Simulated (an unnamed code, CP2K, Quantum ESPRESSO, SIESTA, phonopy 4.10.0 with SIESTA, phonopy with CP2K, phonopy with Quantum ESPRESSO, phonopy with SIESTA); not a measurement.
System: GeN, space group F-43m.

```
Ge N
1.0
     0.00000    2.41447    2.41447
     2.41447    0.00000    2.41447
     2.41447    2.41447    0.00000
Ge N
1 1
Direct
  0.00000 0.00000 0.00000
  0.75000 0.75000 0.75000
```

Level of theory: DFT LDA, numerical atomic orbitals (SZP), PseudoDojo norm-conserving pseudopotentials converted to PSML, in phonopy 4.10.0 with SIESTA 5.4.2. Run with SZP basis, cutoff 400 Ry, orbital energy shift 0.002 Ry, smearing width 0.1 eV, 14×14×14 k-mesh, own relaxed cell on, 1×1×1 supercell, displacement 0.01 Å, n displaced cells 2.

No LO-TO term; unit eigenvectors of the mass-weighted matrix.

Q: Give the vibrational modes at Γ at this level of theory.

2 atoms give 6 modes, of which three are translations at zero and 3 are optical. In the optical mode the centre of mass rests, so N takes the share M(Ge)/(M(N) + M(Ge)) = 84 % of the kinetic energy. The highest mode in this list at Γ lies at 376.0 cm⁻¹.

Modes at Γ, with each element's share of the kinetic energy:

```
mode  frequency (cm⁻¹)  symmetry  Ge %  N %
   1               0.0        T2    84   16
   2               0.0        T2    84   16
   3               0.0        T2    84   16
   4             376.0        T2    16   84
   5             376.0        T2    16   84
   6             376.0        T2    16   84
```

Displacements in mode 4 (376.0 cm⁻¹), the largest set to 1:
```
Ge1  0.00 -0.19  0.00
N2   0.00  1.00  0.00
```

Run time: 35 s on 2 threads of Intel Xeon 6975P-C (Granite Rapids), shared host (SIESTA, forces on displaced supercells, LDA, GeN, 2 atoms, k-mesh 14×14×14, basis SZP, supercell 1×1×1).

[Host names and launcher messages were left out of these logs when they were recorded.]

[Logs are printed without paths, hosts, clocks, repeated set-up lines and the standing remarks that a program may print on its own settings, such as how far it seeks lower states.]

[Hosts, paths, dates, database ids (printed as entryN), source tags and the programs' standing remarks are cut or masked in the printed files.]

[This study's Quantum ESPRESSO runs used version 7.5.]
